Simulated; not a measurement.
# Photoemission of amorphous Si

How wide do site differences make the core lines of amorphous Si?

Calculated with an electronic-structure code; DFT, PBE, plane-wave PAW, scalar-relativistic; PAW set soft_1.

### Step 1. Set-up

The cell holds 36 atoms: 36 Si. Its edges and angles: a = 9.030 Å, b = 9.030 Å, c = 9.030 Å, α = 90.0°, β = 90.0°, γ = 90.0°. How the cell was made: glass; density 2.28 g/cm³; hottest run set to 2800 K; random start, relaxed, three short dynamics runs, relaxed.

### Step 2. Relaxing the atoms

Random starting positions are first pushed apart, with loose settings.

input.yaml

```yaml
crystal:
  lattice:
    - [9.030263927, 0.0, 0.0]
    - [0.0, 9.030263927, 0.0]
    - [0.0, 0.0, 9.030263927]
  atoms:
    - { symbol: Si, position: [0.0856491671, 0.2368105066, 0.8012744652] }
    - { symbol: Si, position: [0.5821620361, 0.0941286422, 0.4331269402] }
    - { symbol: Si, position: [0.4790512981, 0.1597389146, 0.7345771514] }
    - { symbol: Si, position: [0.1136720199, 0.3912281905, 0.5167401826] }
    - { symbol: Si, position: [0.4306280204, 0.5867985714, 0.7378377873] }
    - { symbol: Si, position: [0.6962159967, 0.292720749, 0.0014900835] }
    - { symbol: Si, position: [0.9734602748, 0.298401223, 0.313986002] }
    - { symbol: Si, position: [0.8917110704, 0.5851629399, 0.4713096652] }
    - { symbol: Si, position: [0.7732770096, 0.0303460077, 0.7069650957] }
    - { symbol: Si, position: [0.9314638547, 0.2071911681, 0.6300901998] }
    - { symbol: Si, position: [0.2187154246, 0.8298868743, 0.6576522109] }
    - { symbol: Si, position: [0.6827989079, 0.8200757502, 0.4285729043] }
    - { symbol: Si, position: [0.7587054612, 0.8784801847, 0.1023199219] }
    - { symbol: Si, position: [0.1463345698, 0.6984263449, 0.291978616] }
    - { symbol: Si, position: [0.3996562211, 0.6129094919, 0.1966392398] }
    - { symbol: Si, position: [0.5669778745, 0.9210796773, 0.2057750482] }
    - { symbol: Si, position: [0.6236927281, 0.606883788, 0.9705587631] }
    - { symbol: Si, position: [0.3692863061, 0.0848947722, 0.1935275815] }
    - { symbol: Si, position: [0.2138669907, 0.8586419322, 0.1267549797] }
    - { symbol: Si, position: [0.6798841672, 0.3682818351, 0.5897002868] }
    - { symbol: Si, position: [0.3886972304, 0.3804731641, 0.9094545798] }
    - { symbol: Si, position: [0.392970444, 0.3488515772, 0.3480197354] }
    - { symbol: Si, position: [0.921427462, 0.5629220649, 0.7439102074] }
    - { symbol: Si, position: [0.9471406632, 0.8421153871, 0.7440063436] }
    - { symbol: Si, position: [0.1739113494, 0.7678302622, 0.9376310347] }
    - { symbol: Si, position: [0.6691375731, 0.4053078421, 0.2651551902] }
    - { symbol: Si, position: [0.8727650626, 0.564917845, 0.9648155496] }
    - { symbol: Si, position: [0.5624684694, 0.666376925, 0.3239121955] }
    - { symbol: Si, position: [0.9624443813, 0.1356776064, 0.1153775127] }
    - { symbol: Si, position: [0.0122625678, 0.810896425, 0.4341795995] }
    - { symbol: Si, position: [0.6520735737, 0.5774224607, 0.6973859536] }
    - { symbol: Si, position: [0.2364670108, 0.2660980474, 0.1983722051] }
    - { symbol: Si, position: [0.8078668119, 0.8020806151, 0.910750228] }
    - { symbol: Si, position: [0.1903026772, 0.5015217002, 0.9266192075] }
    - { symbol: Si, position: [0.7467434606, 0.0641192984, 0.2125301822] }
    - { symbol: Si, position: [0.54564222, 0.229327602, 0.1870943016] }
kpoints:
  mp_grid: { grid: [1, 1, 1] }
scf:
  occupations: { method: fermi_dirac, width: 0.1 }
  n_extra_bands: 24
hamiltonian:
  xc: pbe
  pseudopotentials: { kind: paw, paw: { folder: soft_1 } }
output:
  forces: true
basis:
  ecutwfc: 320
relax:
  f_tol: 0.2
  max_steps: 25
```

The run is started by

```bash
dft run input.yaml --threads 8 --pin off --max-ram 23552MiB --backend cpu --events-out ev --progress --plain --runs-dir out
```

Numbers of over 12 decimals in the logs are rounded to 6 here.

Output:

```text
Warning: basis.ecutwfc = 320 eV is below the records' recommended 420 eV, and the density's cutoff is lower with it unless basis.ecutrho_ratio is high enough to keep the records' density cutoff: compare with a run at a higher cutoff
scf.n_extra_bands = 24 over 72 filled bands (N_el = 144.0): the run solves 96 bands
Engine: dft, aarch64-unknown-linux-gnu
Pseudopotentials: kind: paw
Pseudopotential: Si, paw, valence charge 4, recommended cutoff 420 eV (normal), soft_1/Si.paw
Functional definition: PBE
  parameter kappa = 0.804
  parameter beta = 0.066725
  exchange = pbe_x(kappa = kappa, mu = beta*pi^2/3)
  correlation = pbe_c(beta = beta)
Crystal: 36 atoms, lattice volume = 736.379 Å³
Basis set: ecut = 320 eV, 9627 PW (Γ), exchange–correlation on 108×108×108 points (8 copies of the dense FFT grid, shifted against one another)
Bands: 96, of which v1, the nominal top of the filled ones, is band 72 counted from 1 (71 counted from 0)
Symmetry: 1 space group operations
Space group: P1 (ITA 1), of the structure as read, at distance tolerance 9.0e-5 Å
k-points: 1
Non-local potential: Si, projectors of the file, l = 0: 2, l = 1: 2, l = 2: 1
PAW form: soft (Blöchl's): semilocal exchange-correlation on the pseudo side does not see the compensation charge
PAW one-centre angular grid: Si, 110 points (default); XC on 64 Gauss nodes
Initial density: superposition of atomic densities (chi_scale 0.1, normalization cell)
Initial wavefunctions: pseudopotential atomic-orbital guess
Functional: x = pbe(κ = 0.804, μ = 0.219515), c = pbe(β = 0.066725)
SCF iter   1: F=—  HF=-22855.544615 eV  |F-HF|=—  |Δ(HF+E_count)|=         —  Δρ=4.47e-2  dr2=3.73e1  ethr=3.10e-3  ⟨swp⟩=10.0  Hψ=637  notcnv=0
preconditioner: auto → Kerker (q_TF=auto, 2.079 Å⁻¹)  [metal: Δε(μ)=0.100 eV  Ē_g=6.872 eV  σ=0.100 eV  W_gap=0.25  n_scr=92 (ndim 8)  ℏωp=16.4 eV  f_vac=0.000  D(μ)=19.44/eV (n_scr^D=122)]
SCF iter   2: F=—  HF=-22849.197367 eV  |F-HF|=—  |Δ(HF+E_count)|=    6.35e0  Δρ=2.27e-2  dr2=7.60e0  ethr=3.10e-3  ⟨swp⟩=4.0  Hψ=209  notcnv=0
SCF iter   3: F=—  HF=-22847.385916 eV  |F-HF|=—  |Δ(HF+E_count)|=    1.81e0  Δρ=4.25e-3  dr2=3.97e-1  ethr=3.10e-3  ⟨swp⟩=5.0  Hψ=209  notcnv=0
SCF iter   4: F=—  HF=-22847.340150 eV  |F-HF|=—  |Δ(HF+E_count)|=   4.58e-2  Δρ=1.59e-3  dr2=9.28e-2  ethr=2.76e-4  ⟨swp⟩=2.0  Hψ=143  notcnv=0
SCF iter   5: F=—  HF=-22847.344505 eV  |F-HF|=—  |Δ(HF+E_count)|=   4.36e-3  Δρ=7.05e-4  dr2=1.66e-2  ethr=6.45e-5  ⟨swp⟩=2.0  Hψ=145  notcnv=0
SCF iter   6: F=—  HF=-22847.350562 eV  |F-HF|=—  |Δ(HF+E_count)|=   6.06e-3  Δρ=2.56e-4  dr2=1.80e-3  ethr=1.15e-5  ⟨swp⟩=2.0  Hψ=132  notcnv=0
SCF iter   7: F=—  HF=-22847.351952 eV  |F-HF|=—  |Δ(HF+E_count)|=   1.39e-3  Δρ=9.72e-5  dr2=2.49e-4  ethr=1.25e-6  ⟨swp⟩=2.0  Hψ=132  notcnv=0
SCF iter   8: F=—  HF=-22847.352146 eV  |F-HF|=—  |Δ(HF+E_count)|=   1.94e-4  Δρ=3.77e-5  dr2=3.25e-5  ethr=1.73e-7  ⟨swp⟩=2.0  Hψ=167  notcnv=0
SCF iter   9: F=-22847.352171 eV  HF=-22847.352170 eV  |F-HF|=1.13e-6  |Δ(HF+E_count)|=   2.39e-5  Δρ=1.15e-5  dr2=2.61e-6  ethr=2.25e-8  ⟨swp⟩=4.0  Hψ=296  notcnv=0
SCF 1 converged in 9 iterations: F = -22847.352171 eV  dr2 = 2.61e-6
  greatest PAW one-centre occupation: 0.721 electrons in one spin orbital (limit 2), on the Si atom at site 2 (counted from 0), in its partial waves of l = 0
relax step   1: F+E_penalty+E_count = -22847.35217148 eV  Δ(F+E_penalty+E_count) = +0.000e0 eV  max|allowed force component| = 7.751e0 eV/Å  Δτ_max = 0.0000 Å  (9 SCF iters, dr2 threshold 1.00e-4 eV, accepted)
Initial density: handed on by an earlier stage of this run
Initial wavefunctions: those handed on with the density
iter 1 solved again at ethr=2.59e-3 eV; its pass at ethr=3.10e-3 eV (dr2=3.73e0 eV) is discarded
SCF iter   1: F=—  HF=-22862.467643 eV  |F-HF|=—  |Δ(HF+E_count)|=         —  Δρ=1.33e-2  dr2=3.71e0  ethr=2.59e-3  ⟨swp⟩=1.0  Hψ=506  notcnv=0
preconditioner: auto → Resta (q_TF=auto, 2.079 Å⁻¹)  ε∞=7.2  [insulator: Δε(μ)=0.354 eV  Ē_g=6.600 eV  σ=0.100 eV  W_gap=0.52  n_scr=92 (ndim 8)  ℏωp=16.4 eV  f_vac=0.007  D(μ)=14.69/eV (n_scr^D=80)  ε∞_Penn≈7.2]
SCF iter   2: F=—  HF=-22861.771360 eV  |F-HF|=—  |Δ(HF+E_count)|=   6.96e-1  Δρ=5.81e-3  dr2=4.00e-1  ethr=2.58e-3  ⟨swp⟩=4.0  Hψ=168  notcnv=0
preconditioner: auto → Kerker (q_TF=auto, 2.079 Å⁻¹)  [metal: Δε(μ)=0.299 eV  Ē_g=6.614 eV  σ=0.100 eV  W_gap=0.46  n_scr=92 (ndim 8)  ℏωp=16.4 eV  f_vac=0.007  D(μ)=15.09/eV (n_scr^D=80)]
SCF iter   3: F=—  HF=-22861.689635 eV  |F-HF|=—  |Δ(HF+E_count)|=   8.17e-2  Δρ=2.65e-3  dr2=7.95e-2  ethr=2.78e-4  ⟨swp⟩=3.0  Hψ=168  notcnv=0
SCF iter   4: F=—  HF=-22861.672492 eV  |F-HF|=—  |Δ(HF+E_count)|=   1.71e-2  Δρ=4.18e-4  dr2=3.25e-3  ethr=5.52e-5  ⟨swp⟩=2.0  Hψ=169  notcnv=0
SCF iter   5: F=—  HF=-22861.672291 eV  |F-HF|=—  |Δ(HF+E_count)|=   2.01e-4  Δρ=1.15e-4  dr2=3.07e-4  ethr=2.26e-6  ⟨swp⟩=3.0  Hψ=174  notcnv=0
SCF iter   6: F=-22861.672343 eV  HF=-22861.672339 eV  |F-HF|=4.26e-6  |Δ(HF+E_count)|=   4.86e-5  Δρ=4.24e-5  dr2=4.28e-5  ethr=6.94e-8  ⟨swp⟩=3.0  Hψ=349  notcnv=0
SCF 2 converged in 6 iterations: F = -22861.672343 eV  dr2 = 4.28e-5
  greatest PAW one-centre occupation: 0.716 electrons in one spin orbital (limit 2), on the Si atom at site 2 (counted from 0), in its partial waves of l = 0
relax step   2: F+E_penalty+E_count = -22861.67234343 eV  Δ(F+E_penalty+E_count) = -1.432e1 eV  max|allowed force component| = 2.842e0 eV/Å  Δτ_max = 0.1985 Å  (6 SCF iters, dr2 threshold 1.00e-4 eV, accepted)
iter 1 solved again at ethr=1.22e-3 eV; its pass at ethr=3.10e-3 eV (dr2=1.76e0 eV) is discarded
SCF iter   1: F=—  HF=-22868.709899 eV  |F-HF|=—  |Δ(HF+E_count)|=         —  Δρ=9.23e-3  dr2=1.75e0  ethr=1.22e-3  ⟨swp⟩=1.0  Hψ=464  notcnv=0
preconditioner: auto → Kerker (q_TF=auto, 2.079 Å⁻¹)  [metal: Δε(μ)=0.169 eV  Ē_g=6.616 eV  σ=0.100 eV  W_gap=0.39  n_scr=92 (ndim 8)  ℏωp=16.4 eV  f_vac=0.007  D(μ)=12.10/eV (n_scr^D=80)]
SCF iter   2: F=—  HF=-22868.435391 eV  |F-HF|=—  |Δ(HF+E_count)|=   2.75e-1  Δρ=4.94e-3  dr2=4.21e-1  ethr=1.21e-3  ⟨swp⟩=1.0  Hψ=96  notcnv=0
SCF iter   3: F=—  HF=-22868.356916 eV  |F-HF|=—  |Δ(HF+E_count)|=   7.85e-2  Δρ=7.18e-4  dr2=5.00e-3  ethr=2.92e-4  ⟨swp⟩=3.0  Hψ=184  notcnv=0
SCF iter   4: F=—  HF=-22868.357463 eV  |F-HF|=—  |Δ(HF+E_count)|=   5.47e-4  Δρ=2.15e-4  dr2=7.66e-4  ethr=3.47e-6  ⟨swp⟩=2.0  Hψ=167  notcnv=0
SCF iter   5: F=-22868.357561 eV  HF=-22868.357545 eV  |F-HF|=1.59e-5  |Δ(HF+E_count)|=   8.16e-5  Δρ=6.31e-5  dr2=9.43e-5  ethr=6.94e-8  ⟨swp⟩=3.0  Hψ=372  notcnv=0
SCF 3 converged in 5 iterations: F = -22868.357561 eV  dr2 = 9.43e-5
[...]
relax step  19: F+E_penalty+E_count = -22881.74020950 eV  Δ(F+E_penalty+E_count) = -2.483e-1 eV  max|allowed force component| = 2.138e-1 eV/Å  Δτ_max = 0.1951 Å  (6 SCF iters, dr2 threshold 4.02e-5 eV, accepted)
relax step  20: F+E_penalty+E_count = -22881.97960605 eV  Δ(F+E_penalty+E_count) = -2.394e-1 eV  max|allowed force component| = 2.065e-1 eV/Å  Δτ_max = 0.1951 Å  (7 SCF iters, dr2 threshold 4.57e-5 eV, accepted)
relax step  21: F+E_penalty+E_count = -22882.17990512 eV  Δ(F+E_penalty+E_count) = -2.003e-1 eV  max|allowed force component| = 1.898e-1 eV/Å  Δτ_max = 0.1927 Å  (9 SCF iters, accepted)
relax step  22: F+E_penalty+E_count = -22882.35892629 eV  Δ(F+E_penalty+E_count) = -1.790e-1 eV  max|allowed force component| = 2.086e-1 eV/Å  Δτ_max = 0.1948 Å  (10 SCF iters, accepted)
relax step  23: F+E_penalty+E_count = -22882.55891464 eV  Δ(F+E_penalty+E_count) = -2.000e-1 eV  max|allowed force component| = 2.117e-1 eV/Å  Δτ_max = 0.1950 Å  (10 SCF iters, accepted)
relax step  24: F+E_penalty+E_count = -22882.78068146 eV  Δ(F+E_penalty+E_count) = -2.218e-1 eV  max|allowed force component| = 1.979e-1 eV/Å  Δτ_max = 0.1953 Å  (6 SCF iters, dr2 threshold 4.48e-5 eV, accepted)
iter 1 solved again at ethr=1.28e-8 eV; its pass at ethr=3.10e-3 eV (dr2=1.85e-5 eV) is discarded
SCF iter   1: F=—  HF=-22882.780417 eV  |F-HF|=—  |Δ(HF+E_count)|=         —  Δρ=3.01e-5  dr2=1.84e-5  ethr=1.28e-8  ⟨swp⟩=1.0  Hψ=230  notcnv=0
preconditioner: auto → LDOS  [insulator: Δε(μ)=0.461 eV  Ē_g=6.948 eV  σ=0.100 eV  W_gap=0.82  n_scr=92 (ndim 8)  ℏωp=16.4 eV  f_vac=0.037  D(μ)=3.48/eV (n_scr^D=6)  ε∞_Penn≈6.6  β→1.0]
SCF iter   2: F=—  HF=-22882.780705 eV  |F-HF|=—  |Δ(HF+E_count)|=   2.89e-4  Δρ=3.43e-5  dr2=7.04e-5  ethr=1.28e-8  ⟨swp⟩=3.0  Hψ=243  notcnv=0
SCF iter   3: F=—  HF=-22882.780694 eV  |F-HF|=—  |Δ(HF+E_count)|=   1.17e-5  Δρ=8.30e-6  dr2=3.17e-6  ethr=1.28e-8  ⟨swp⟩=3.0  Hψ=216  notcnv=0
SCF iter   4: F=—  HF=-22882.780693 eV  |F-HF|=—  |Δ(HF+E_count)|=   2.56e-7  Δρ=4.13e-6  dr2=9.56e-7  ethr=2.20e-9  ⟨swp⟩=2.0  Hψ=139  notcnv=0
SCF iter   5: F=-22882.780693 eV  HF=-22882.780693 eV  |F-HF|=2.90e-8  |Δ(HF+E_count)|=   1.46e-7  Δρ=1.12e-6  dr2=3.99e-8  ethr=6.94e-11  ⟨swp⟩=4.0  Hψ=388  notcnv=0
SCF 25 converged in 5 iterations: F = -22882.780693 eV  dr2 = 3.99e-8
relax step  25: F+E_penalty+E_count = -22882.78069312 eV  Δ(F+E_penalty+E_count) = -1.166e-5 eV  max|allowed force component| = 1.979e-1 eV/Å  Δτ_max = 0.0000 Å  (5 SCF iters, accepted)
SCF converged after 5 iterations
Free energy (F): -22882.780693 eV
Harris-Foulkes:  -22882.780693 eV  (|F-HF|=2.90e-8)
Internal energy: -22882.647263 eV  (E = F + TS)
E sigma→0 (E₀):  -22882.713978 eV
Entropy (-TS):   -0.133430 eV (-3.706 meV/atom)
Fermi energy:    6.229384 eV
--- Per-component energies (eV) ---
  E_band       = 155.532554
  E_kinetic    = 1382.786380
  E_local      = -1342.008371  (includes V_loc(G=0)·N_el)
  E_nonlocal   = 796.962572
  E_hartree    = 523.143998
  E_xc         = -2012.892724
  E_vxc        = -1691.846011  (∫ρ·V_xc dr)
  E_paw        = -18394.034426  (= ΣΔE_a)
  E_vpaw       = -36.653791  (= ΣTr[D̂ρ^β])
  E_aug_tail   = 0.004791  (compensation charges beyond the density's cutoff)
  E_ewald      = -3836.609482
  E_smearing   = -0.133430  (= −TS)
  E_closure    = 0.000000  (closes the sum)
  Σ components = -22882.780693   (vs F -22882.780693, Δ=0.00e0)
--- Forces (eV/Å), atoms counted from 1 ---
  atom   1  Si    -0.04314014     0.01438551     0.12750159
  atom   2  Si     0.03419620    -0.15353814     0.03483500
  atom   3  Si     0.08280208    -0.07327939    -0.18764890
  atom   4  Si    -0.13882691     0.01534250    -0.06743932
  atom   5  Si     0.02095424    -0.03110584    -0.00228483
  atom   6  Si     0.01356068     0.02622189    -0.00159878
  atom   7  Si     0.01089335    -0.03498275     0.02457676
  atom   8  Si     0.04342961    -0.03677164     0.00443131
  atom   9  Si     0.03090825     0.02931929     0.09413788
  atom  10  Si     0.06308706     0.00304426    -0.02539363
  atom  11  Si    -0.03377583    -0.00542143     0.01185542
  atom  12  Si    -0.03714383     0.08420692     0.10204785
  atom  13  Si    -0.12007615    -0.01278592     0.11215618
  atom  14  Si     0.02675966     0.03974307     0.01654572
  atom  15  Si    -0.02690153     0.03604410     0.08829160
  atom  16  Si     0.00020047     0.03216429    -0.18394211
  atom  17  Si    -0.06224241    -0.03072579     0.00892492
  atom  18  Si     0.03167052    -0.04863002     0.04578392
  atom  19  Si    -0.01314357     0.01827401    -0.04016883
  atom  20  Si    -0.10172060    -0.03237712     0.19793083
  atom  21  Si     0.07511860    -0.01262577    -0.15721652
  atom  22  Si     0.00342887     0.02160508    -0.04773907
  atom  23  Si    -0.00759697     0.00123464     0.01071845
  atom  24  Si    -0.04018845    -0.02239267    -0.04108139
  atom  25  Si     0.01235343    -0.02456399    -0.00269511
  atom  26  Si    -0.04623969     0.09226947     0.05614854
  atom  27  Si     0.01311446    -0.06373459    -0.01852793
  atom  28  Si     0.11172364     0.08470242    -0.07004414
  atom  29  Si    -0.13092314     0.05191704    -0.10967044
  atom  30  Si    -0.09896465    -0.09460192     0.08838352
  atom  31  Si     0.04028422     0.06035118     0.00859414
  atom  32  Si     0.02386696    -0.06164024     0.00836150
  atom  33  Si     0.13681283     0.00625854     0.04818907
  atom  34  Si    -0.02485945     0.00819695     0.02450324
  atom  35  Si     0.15515990     0.13012437    -0.13861817
  atom  36  Si    -0.00458061    -0.01626784    -0.01983416
  max |Σ_I F_I| component: 3.95e-5 eV/Å
--- Relaxed structure (25 steps of the walk, 25 accepted, 0 SCFs on fresh bases) ---
  F+E_penalty+E_count = -22882.78069312 eV   max|allowed force component| = 1.979e-1 eV/Å
  atoms:
    - { symbol: Si, position: [0.117248, 0.314215, 0.850575] }
    - { symbol: Si, position: [0.534721, 0.091265, 0.483739] }
    - { symbol: Si, position: [0.479456, 0.308244, 0.655226] }
    - { symbol: Si, position: [0.199487, 0.339550, 0.564259] }
    - { symbol: Si, position: [0.400696, 0.602311, 0.823892] }
    - { symbol: Si, position: [0.720877, 0.286671, -0.146771] }
    - { symbol: Si, position: [0.979527, 0.310367, 0.332796] }
    - { symbol: Si, position: [0.910370, 0.653830, 0.343349] }
    - { symbol: Si, position: [0.880181, -0.00570868, 0.735629] }
    - { symbol: Si, position: [0.924937, 0.276608, 0.625876] }
    - { symbol: Si, position: [0.220778, 0.619281, 0.611743] }
    - { symbol: Si, position: [0.684066, 0.896594, 0.573573] }
    - { symbol: Si, position: [0.901860, 0.887644, 0.178070] }
    - { symbol: Si, position: [0.186733, 0.675970, 0.348118] }
    - { symbol: Si, position: [0.338418, 0.545383, 0.174134] }
    - { symbol: Si, position: [0.614364, 0.834314, 0.235974] }
    - { symbol: Si, position: [0.575119, 0.664607, 1.023292] }
    - { symbol: Si, position: [0.425742, 0.018439, 0.240016] }
    - { symbol: Si, position: [0.183397, 0.898713, 0.196273] }
    - { symbol: Si, position: [0.692936, 0.320239, 0.490294] }
    - { symbol: Si, position: [0.389735, 0.329666, 0.916485] }
    - { symbol: Si, position: [0.392368, 0.308605, 0.337069] }
    - { symbol: Si, position: [0.830999, 0.568008, 0.604247] }
    - { symbol: Si, position: [0.997683, 0.724792, 0.736966] }
    - { symbol: Si, position: [0.197607, 0.713146, 0.993636] }
    - { symbol: Si, position: [0.755796, 0.462556, 0.231257] }
    - { symbol: Si, position: [0.800073, 0.530461, 0.942904] }
    - { symbol: Si, position: [0.518845, 0.619413, 0.361040] }
    - { symbol: Si, position: [0.929490, 0.157096, -0.034554] }
    - { symbol: Si, position: [-0.067120, 0.936077, 0.470780] }
    - { symbol: Si, position: [0.572075, 0.652228, 0.621763] }
    - { symbol: Si, position: [0.181905, 0.258880, 0.156028] }
    - { symbol: Si, position: [0.808495, 0.805537, 0.936737] }
    - { symbol: Si, position: [0.051593, 0.497566, 1.044710] }
    - { symbol: Si, position: [0.799435, 0.129218, 0.241493] }
    - { symbol: Si, position: [0.569636, 0.256241, 0.129471] }
```

Elapsed: 18 s, on 8 threads of Arm Neoverse V1, shared host; peak memory 0.48 GiB; 1.9 min of CPU time.

Relaxation path (22 of 25):

```tsv
step	energy less that of the first step (eV)	largest force component (eV/Å)
1	0.0000	7.7509
2	-14.3202	2.8418
3	-21.0054	1.7129
4	-24.3589	1.2632
6	-27.7244	0.5947
7	-28.7733	0.6708
8	-29.6177	0.6326
9	-30.3374	0.5964
10	-31.0346	0.4721
11	-31.8228	0.5278
12	-32.4153	0.5665
14	-33.2722	0.4557
15	-33.6204	0.3417
16	-33.8843	0.1811
17	-33.8844	0.1810
18	-34.1397	0.2006
19	-34.3880	0.2138
20	-34.6274	0.2065
22	-35.0068	0.2086
23	-35.2067	0.2117
24	-35.4285	0.1979
25	-35.4285	0.1979
```

The atoms that moved most (Å):

```tsv
atom	dx	dy	dz	length
Si11	0.019	-1.902	-0.415	1.947
Si34	-1.253	-0.036	1.066	1.645
Si3	0.004	1.341	-0.717	1.520
Si23	-0.817	0.046	-1.261	1.503
Si12	0.011	0.691	1.309	1.481
Si13	1.293	0.083	0.684	1.465
Si29	-0.298	0.193	-1.354	1.400
Si30	-0.717	1.130	0.331	1.379
```

Numbers from this step:

```yaml
free_energy: -22882.7807 eV
energy_at_zero_smearing: -22882.7140 eV
smearing_term_ts: 0.1334 eV
fermi_energy: 6.229 eV
gap_by_band_count: 0.4612 eV
symmetry_operations: 1
```

The relaxation ends 984 meV an atom lower, with a largest force component of 0.20 eV/Å.

[end of part 1 of 6]

[Logs are printed without paths, hosts, clocks, repeated set-up lines and the standing remarks that a program may print on its own settings, such as how far it seeks lower states.]

[Hosts, paths, dates, database ids (printed as entryN), source tags and the programs' standing remarks are cut or masked in the printed files.]

[Maps of the electrostatic potential energy from the program leave out the sawtooth potential of an applied field or a dipole correction, so their vacuum need not be flat; work functions include it.]
